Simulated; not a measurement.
# Scatterers in a linear Os chain, part 2 of 4

Which defect blocks the current most, and in which spin?

DFT PBE, plane waves, PAW; relaxation of a chain's period (the session's first sound run).

So far. Step 2 (Relaxing the period): The cell's length comes to 2.243 Å with no moment. That is -16 % against the start, more than a small adjustment.

## Step 3: The wire at its relaxed period

This step: DFT PBE, plane waves, PAW; channels and complex bands of a perfect chain.

At the relaxed period the Bloch states of the perfect chain are found at each energy: those that move forward count the open channels, and those that decay describe how a disturbance dies away inside the wire itself. An energy step of 0.035 eV is under the 0.039 eV that the program asks for its thermal average at 300 K.

input.yaml reads:

```yaml
crystal:
  lattice:
    - [7.5, 0.0, 0.0]
    - [0.0, 7.5, 0.0]
    - [0.0, 0.0, 2.2431774814]
  atoms:
    - { symbol: Os, position: [0.5, 0.5, 0.0] }
kpoints:
  mp_grid: { grid: [1, 1, 36] }
scf:
  occupations: { method: fermi_dirac, width: 0.05 }
hamiltonian:
  xc: pbe
output:
  transmission:
    e_range: [-2, 2]
    de: 0.035
    kmesh: [1, 1]
    reduced_basis: true
    leads: [[0, 0]]
```

Launch:

```sh
$ dft run input.yaml --threads 4 --pin off --max-ram 8192MiB --backend cpu --events-out ev --progress --plain --runs-dir out
```

Numbers of over 12 decimals in the logs are rounded to 6 here.

The log of the run:

```text
[...]
Crystal: 1 atoms, lattice volume = 126.179 Å³
Basis set: ecut = 420 eV, 2463 PW (Γ)
Bands: 12, of which v1, the nominal top of the filled ones, is band 8 counted from 1 (7 counted from 0)
Symmetry: 16 space group operations
[...]
k-points: 19 of 36
[...]
SCF iter   1: F=—  HF=-11379.620813 eV  |F-HF|=—  |Δ(HF+E_count)|=         —  Δρ=1.15e-2  dr2=1.16e-1  ethr=1.77e-3  ⟨swp⟩=6.1  Hψ=1392  notcnv=0
[...]
SCF iter   7: F=-11379.592743 eV  HF=-11379.592743 eV  |F-HF|=1.71e-8  |Δ(HF+E_count)|=   7.22e-8  Δρ=5.20e-6  dr2=2.67e-8  ethr=6.25e-10  ⟨swp⟩=3.5  Hψ=768  notcnv=0
SCF 1 converged in 7 iterations: F = -11379.592743 eV  dr2 = 2.67e-8
[...]
transmission: 3 of 18 steps passed
transmission: 6 of 18 steps passed
[...]
transmission: 18 of 18 steps passed
SCF converged after 7 iterations
Free energy (F): -11379.592743 eV
[...]
Internal energy: -11379.571147 eV  (E = F + TS)
E sigma→0 (E₀):  -11379.581945 eV
Entropy (-TS):   -0.021596 eV (-21.596 meV/atom)
Fermi energy:    -1.927752 eV
[...]
--- Band table (eV; the first three rows and the last of 19) ---
  k-point 0: bands = [... 4 lower, -8.7759, -4.2643, -3.4230, -3.4139, 0.7450, 0.7450, 1.5627, 1.5627]
  k-point 1: bands = [... 4 lower, -8.6979, -4.2451, -3.4107, -3.4016, 0.5764, 0.5764, 1.6739, 1.6739]
  k-point 2: bands = [... 4 lower, -8.4653, -4.1877, -3.3739, -3.3650, 0.1964, 0.1964, 1.8912, 1.8912]
  k-point 18: bands = [... 4 lower, -6.2839, -6.2839, -1.4748, -1.4737, -0.4362, 3.8701, 8.2979, 8.2979]
--- Transmission ---
  basis      : 497 plane waves across, 3 finite elements along
  points     : 1, standing for a mesh of 1 x 1
  filling    : by the input's occupations and mesh, since the crystals that have channels conduct as metals do. If one of these is a semiconductor, that mesh has misplaced its level
  energies   : 115 from -2.000000 to 1.990000 eV about the Fermi level, 0.035000 eV apart; the leads are filled to 0.000000 eV, and channels, transmission and decay are at -0.005000 eV
  crystal 0  : Os1, at the sites [0, 0], period 2.2432 Å: whole cells are its period
    offset         : up to 0.0000 Å between an atom of the period and one for which it stands
    filled         : 28.5 meV under the level at which it is neutral
    channels       : 6.000000e0 a spin
    conductance    : 8.2646e14 S/m² at 300 K; may be off by some 0.0 % by where its bands' edges are placed, 0.0 % from the distance to neutral
```

It took 5 s on 4 threads of Intel Xeon Platinum 8488C (Sapphire Rapids), shared host; peak memory 0.5 GiB.

Numbers from this step:

| Property | Result |
| --- | --- |
| energy at zero smearing | -11379.5819 eV |
| channels at the energy nearest the Fermi level, one spin | 6 |
| conductance of the lead as this run defines it | 6.000 G₀ |
| band gap | 0 eV |

Table of open channels of the lead, one spin by energy, zero at the Fermi level:

```csv
energy (eV),"open channels of the lead, one spin"
-2.000,4
-1.895,4
-1.790,4
-1.685,4
-1.615,4
-1.510,4
-1.405,6
-1.300,6
-1.195,6
-1.090,6
-0.985,6
-0.915,6
-0.810,6
-0.705,6
-0.600,6
-0.495,6
-0.390,6
-0.285,6
-0.215,6
-0.110,6
-0.005,6
0.100,6
0.205,6
0.310,6
0.415,6
0.485,4
0.590,4
0.695,4
0.800,4
0.905,4
1.010,4
1.115,4
1.185,4
1.290,4
1.395,4
1.500,3
1.605,3
1.710,3
1.815,3
1.885,3
```

The slowest values at each energy, most degenerate partners merged, listed up to 1.5 1/Å. The Im kz of the slowest decaying states by energy, zero at the Fermi level:

```csv
energy (eV),decay 1 (Å⁻¹),decay 2 (Å⁻¹),decay 3 (Å⁻¹),decay 4 (Å⁻¹)
-2.0000,0.485,0.490,1.30,1.35
-1.7550,0.352,0.359,1.27,1.33
-1.5100,0.0848,0.108,1.25,1.31
-1.2650,1.22,1.28,1.43,-
-0.9850,1.19,1.25,1.41,-
-0.7400,1.16,1.22,1.38,-
-0.4950,1.13,1.20,1.36,-
-0.2500,1.11,1.17,1.33,-
-0.0050,1.08,1.14,1.31,1.48
0.2400,1.05,1.11,1.28,1.46
0.4850,0.101,0.103,1.01,1.08
0.7650,0.310,0.310,0.977,1.05
1.0100,0.403,0.403,0.943,1.02
1.2550,0.471,0.471,0.909,0.984
1.5000,0.0313,0.525,0.525,0.873
1.7450,0.166,0.570,0.57,0.836
```

By hand: the program gives 8.2646 × 10^14 S/m² over the cell's cross-section of 56.25 Å² = 5.625 × 10^-19 m², so one cell conducts 4.649 × 10^-4 S. Divided by G0 = 2e²/h = 7.748 × 10^-5 S this is 6.00 G0, a resistance of 2.15 kΩ.

At the computed energy nearest the Fermi level there are 6 channels a spin, and the thermal average gives 6.00 G₀.

## Step 4: Relaxing the junction

This step: DFT PBE, plane waves, PAW; relaxation of a junction in a chain, ends held.

System of this step: linear Os chain, one Os replaced by Bi. The cell holds 12 atoms: 11 Os and 1 Bi. Cell: a = 7.500 Å, b = 7.500 Å, c = 26.990 Å, α = 90.0°, β = 90.0°, γ = 90.0°. Regions: held atoms, 7 atoms (7 Os); free atoms, 5 atoms (4 Os and 1 Bi). Vacuum lies along a and b. The structure's axis is c.

5 atoms at the defect are free to relax, while 7 stay where the perfect chain has them, so that the ends still repeat as a lead.

input.yaml reads:

```yaml
crystal:
  lattice:
    - [7.5, 0.0, 0.0]
    - [0.0, 7.5, 0.0]
    - [0.0, 0.0, 26.9901297762]
  atoms:
    - { symbol: Os, position: [0.5, 0.5, 0.0] }
    - { symbol: Os, position: [0.5, 0.5, 0.08311103] }
    - { symbol: Os, position: [0.5, 0.5, 0.16622206] }
    - { symbol: Os, position: [0.5, 0.5, 0.24933309] }
    - { symbol: Os, position: [0.5, 0.5, 0.332444119] }
    - { symbol: Os, position: [0.5, 0.5, 0.415555149] }
    - { symbol: Bi, position: [0.5, 0.5, 0.5] }
    - { symbol: Os, position: [0.5, 0.5, 0.584444851] }
    - { symbol: Os, position: [0.5, 0.5, 0.667555881] }
    - { symbol: Os, position: [0.5, 0.5, 0.75066691] }
    - { symbol: Os, position: [0.5, 0.5, 0.83377794] }
    - { symbol: Os, position: [0.5, 0.5, 0.91688897] }
kpoints:
  mp_grid: { grid: [1, 1, 3] }
scf:
  occupations: { method: fermi_dirac, width: 0.05 }
hamiltonian:
  xc: pbe
relax:
  constraints: [{ sites: [0, 1, 2, 3, 9, 10, 11] }]
  f_tol: 0.03
  max_steps: 40
```

The log of the run:

```text
[...]
Crystal: 12 atoms, lattice volume = 1518.195 Å³
Basis set: ecut = 420 eV, 29651 PW (Γ), exchange–correlation on 108×108×384 points (8 copies of the dense FFT grid, shifted against one another)
Bands: 115, of which v1, the nominal top of the filled ones, is band 96 counted from 1 (95 counted from 0)
Symmetry: 16 space group operations
[...]
k-points: 2 of 3
[...]
SCF iter   1: F=—  HF=-137568.711506 eV  |F-HF|=—  |Δ(HF+E_count)|=         —  Δρ=1.30e-2  dr2=8.02e0  ethr=1.77e-3  ⟨swp⟩=7.0  Hψ=945  notcnv=0
[...]
SCF iter   8: F=-137568.428671 eV  HF=-137568.428689 eV  |F-HF|=1.83e-5  |Δ(HF+E_count)|=   4.44e-7  Δρ=1.91e-5  dr2=2.07e-5  ethr=1.18e-8  ⟨swp⟩=4.0  Hψ=788  notcnv=0
SCF 1 converged in 8 iterations: F = -137568.428671 eV  dr2 = 2.07e-5
[...]
relax step   1: F+E_penalty+E_count = -137568.42867068 eV  Δ(F+E_penalty+E_count) = +0.000e0 eV  max|allowed force component| = 7.718e0 eV/Å  Δτ_max = 0.0000 Å  (8 SCF iters, dr2 threshold 2.25e-5 eV, accepted)
[...]
SCF iter   1: F=—  HF=-137570.221836 eV  |F-HF|=—  |Δ(HF+E_count)|=         —  Δρ=1.47e-2  dr2=2.05e1  ethr=3.10e-3  ⟨swp⟩=5.5  Hψ=614  notcnv=0
[...]
SCF iter   7: F=-137569.844424 eV  HF=-137569.844452 eV  |F-HF|=2.78e-5  |Δ(HF+E_count)|=   1.91e-5  Δρ=3.88e-5  dr2=4.35e-5  ethr=5.24e-8  ⟨swp⟩=4.0  Hψ=774  notcnv=0
SCF 2 converged in 7 iterations: F = -137569.844424 eV  dr2 = 4.35e-5
relax step   2: F+E_penalty+E_count = -137569.84442401 eV  Δ(F+E_penalty+E_count) = -1.416e0 eV  max|allowed force component| = 9.564e-1 eV/Å  Δτ_max = 0.1984 Å  (7 SCF iters, dr2 threshold 1.00e-4 eV, accepted)
SCF iter   1: F=—  HF=-137569.860790 eV  |F-HF|=—  |Δ(HF+E_count)|=         —  Δρ=1.13e-3  dr2=4.11e-2  ethr=2.03e-3  ⟨swp⟩=2.0  Hψ=302  notcnv=0  defer=1
[...]
SCF iter   6: F=-137569.859511 eV  HF=-137569.859519 eV  |F-HF|=8.92e-6  |Δ(HF+E_count)|=   9.54e-6  Δρ=1.82e-5  dr2=1.13e-5  ethr=2.99e-8  ⟨swp⟩=3.0  Hψ=806  notcnv=0
SCF 3 converged in 6 iterations: F = -137569.859511 eV  dr2 = 1.13e-5
relax step   3: F+E_penalty+E_count = -137569.85951056 eV  Δ(F+E_penalty+E_count) = -1.509e-2 eV  max|allowed force component| = 3.920e-1 eV/Å  Δτ_max = 0.0286 Å  (6 SCF iters, dr2 threshold 5.72e-5 eV, accepted)
[...]
relax step   4: F+E_penalty+E_count = -137569.86274291 eV  Δ(F+E_penalty+E_count) = -3.232e-3 eV  max|allowed force component| = 1.401e-2 eV/Å  Δτ_max = 0.0091 Å  (5 SCF iters, dr2 threshold 9.60e-6 eV, accepted)
[...]
SCF iter   6: F=-137569.862750 eV  HF=-137569.862750 eV  |F-HF|=1.48e-8  |Δ(HF+E_count)|=   4.45e-9  Δρ=5.80e-7  dr2=1.61e-8  ethr=5.24e-11  ⟨swp⟩=4.0  Hψ=536  notcnv=0
SCF 5 converged in 6 iterations: F = -137569.862750 eV  dr2 = 1.61e-8
relax step   5: F+E_penalty+E_count = -137569.86275042 eV  Δ(F+E_penalty+E_count) = -7.510e-6 eV  max|allowed force component| = 1.288e-2 eV/Å  Δτ_max = 0.0000 Å  (6 SCF iters, accepted)
SCF converged after 6 iterations
Free energy (F): -137569.862750 eV
[...]
Internal energy: -137569.676842 eV  (E = F + TS)
E sigma→0 (E₀):  -137569.769796 eV
Entropy (-TS):   -0.185909 eV (-15.492 meV/atom)
Fermi energy:    -1.762237 eV
[...]
--- Forces (eV/Å), atoms counted from 1 ---
  atom   1  Os     0.00000000    -0.00000000     0.00000000
  atom   2  Os     0.00000000     0.00000000     0.54430992
  atom   3  Os     0.00000000     0.00000000    -1.47895763
  atom   4  Os     0.00000000     0.00000000    -0.94746906
  atom   5  Os     0.00000000     0.00000000     0.00197440
  atom   6  Os     0.00000000     0.00000000    -0.01287686
  atom   7  Bi     0.00000000     0.00000000     0.00000000
  atom   8  Os     0.00000000     0.00000000     0.01287686
  atom   9  Os     0.00000000     0.00000000    -0.00197440
  atom  10  Os     0.00000000     0.00000000     0.94746906
  atom  11  Os     0.00000000     0.00000000     1.47895763
  atom  12  Os     0.00000000     0.00000000    -0.54430992
  max |Σ_I F_I| component: 5.18e-26 eV/Å
--- Relaxed structure (5 steps of the walk, 5 accepted, 0 SCFs on fresh bases) ---
  F+E_penalty+E_count = -137569.86275042 eV   max|allowed force component| = 1.288e-2 eV/Å
  atoms:
    - { symbol: Os, position: [0.5, 0.5, 0.0] }
    - { symbol: Os, position: [0.5, 0.5, 0.083111] }
    - { symbol: Os, position: [0.5, 0.5, 0.166222] }
    - { symbol: Os, position: [0.5, 0.5, 0.249333] }
    - { symbol: Os, position: [0.5, 0.5, 0.329267] }
    - { symbol: Os, position: [0.5, 0.5, 0.408180] }
    - { symbol: Bi, position: [0.5, 0.5, 0.500000] }
    - { symbol: Os, position: [0.5, 0.5, 0.591820] }
    - { symbol: Os, position: [0.5, 0.5, 0.670733] }
    - { symbol: Os, position: [0.5, 0.5, 0.750667] }
    - { symbol: Os, position: [0.5, 0.5, 0.833778] }
    - { symbol: Os, position: [0.5, 0.5, 0.916889] }
```

Wall time 15 s (4 threads); peak memory 2 GiB; 57 s of CPU time.

Relaxation path:

```csv
step,energy less that of the first step (eV),largest force component (eV/Å)
1,0.0000,7.7177
2,-1.4158,0.9564
3,-1.4308,0.3920
4,-1.4341,0.0140
5,-1.4341,0.0129
```

Forces are held to the 16 operations that the run works with; a distortion that breaks them can't arise in this run.

The atoms that moved most (Å):

```csv
atom,dx,dy,dz,length
Os6,0.000,0.000,-0.199,0.199
Os8,0.000,0.000,0.199,0.199
Os5,0.000,0.000,-0.086,0.086
Os9,0.000,0.000,0.086,0.086
```

The relaxed structure:

```cif
data_structure
_symmetry_space_group_name_H-M 'P 1'
_symmetry_Int_Tables_number 1
_cell_length_a 7.5000
_cell_length_b 7.5000
_cell_length_c 26.9901
_cell_angle_alpha 90.000
_cell_angle_beta 90.000
_cell_angle_gamma 90.000
_cell_volume 1518.19
loop_
_atom_site_label
_atom_site_type_symbol
_atom_site_fract_x
_atom_site_fract_y
_atom_site_fract_z
_atom_site_occupancy
Os1 Os 0.50000 0.50000 0.00000 1
Os2 Os 0.50000 0.50000 0.08311 1
Os3 Os 0.50000 0.50000 0.16622 1
Os4 Os 0.50000 0.50000 0.24933 1
Os5 Os 0.50000 0.50000 0.32927 1
Os6 Os 0.50000 0.50000 0.40818 1
Bi7 Bi 0.50000 0.50000 0.50000 1
Os8 Os 0.50000 0.50000 0.59182 1
Os9 Os 0.50000 0.50000 0.67073 1
Os10 Os 0.50000 0.50000 0.75067 1
Os11 Os 0.50000 0.50000 0.83378 1
Os12 Os 0.50000 0.50000 0.91689 1
```

Numbers from this step:

```yaml
energy_at_zero_smearing: -137569.7698 eV
```

The largest force component on a free atom ends at 0.013 eV/Å, under the limit of 0.03. Bi ends nearest to Os at 2.48 Å and Os at 2.48 Å.

[end of part 2 of 4]

[Logs are printed without paths, hosts, clocks, repeated set-up lines and the standing remarks that a program may print on its own settings, such as how far it seeks lower states.]

[Hosts, paths, dates, database ids (printed as entryN), source tags and the programs' standing remarks are cut or masked in the printed files.]
